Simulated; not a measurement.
A series of runs on Si2MoN4 (monolayer).

The cell holds 7 atoms: 1 Mo, 4 N and 2 Si. Cell: a = 2.890 Å, b = 2.890 Å, c = 37.100 Å, α = 90.0°, β = 90.0°, γ = 120.0°. Vacuum lies along c.

```xyz
7
Lattice="2.8899 0.0000 0.0000 -1.4449 2.5027 0.0000 0.0000 0.0000 37.1000" Properties=species:S:1:pos:R:3
Mo    0.0000    0.0000   18.5500
N     0.0000    1.6685   19.7854
N     0.0000    1.6685   17.3146
Si    0.0000    1.6685   21.5255
Si    0.0000    1.6685   15.5745
N     1.4449    0.8342   22.0341
N     1.4449    0.8342   15.0659
```

The structure was relaxed with PBEsol. The runs that relaxed it are not among those shown. PAW set soft_2, made with PBE.

G0W0 on PBEsol, 9×9×1 mesh, default PAW files, bands and screening cutoff raised together. Program: an electronic-structure code.

```csv
run,1000 / bands,G0W0 gap (eV)
"1312 bands, 165 eV",0.7622,2.673
"723 bands, 110 eV",1.383,2.654
"136 bands, 33 eV",7.353,2.698
```

Q: Fit the values against 1000 / bands by a straight line and predict the withheld run, 347 bands, 66 eV (1000 / bands = 2.882). How good is the prediction?

Least squares: the means are x = 3.166 and y = 2.675 eV; Σ(x − x̄)(y − ȳ) = 0.1382 and Σ(x − x̄)² = 26.49, so the slope is 0.005217.

G0W0: 2.659 +0.00522 x eV, with an r.m.s. residual of 0.009 eV. It predicts 2.674 eV; the run gave 2.634 eV, a miss of −0.040 eV, 63 % of the range of the series. The form is too simple for this series.

With all rows in place the slope between neighbours lies between -0.03054 and +0.01427, so the series is no line and its intercept is not to be trusted.

Limits: not at the basis limit; coarse mesh for a sheet; no spin-orbit coupling.

[Paths, hosts, dates, memory and timing lines, banners, echoed tables and standing remarks are left out of the program output.]

Measured cost of this study's runs, whether or not they are used above (G0W0, PBEsol, Si2MoN4, 7 atoms, k-mesh 9×9×1, cutoff 420 eV, contour deformation), all on 1 × NVIDIA H100 80GB HBM3 (shared by up to 6 runs) with 3 threads of AMD EPYC 7R13 (Zen 3), shared host:

| empty bands | screening cutoff | wall time |
| --- | --- | --- |
| 702 | 110 eV | 2.6 min |
| 326 | 66 eV | 46 s |
| 115 | 33 eV | 20 s |
| 1291 | 165 eV | 6.1 min |

[Logs are printed without paths, hosts, clocks, repeated set-up lines and the standing remarks that a program may print on its own settings, such as how far it seeks lower states.]

[Runs of the session that timed out or met a known fault of the program may be left out.]

[Cells called generated may have been cut or substituted from an entry of the Crystallography Open Database or the Materials Project.]

[Hosts, paths, dates, database ids (printed as entryN), source tags and the programs' standing remarks are cut or masked in the printed files.]
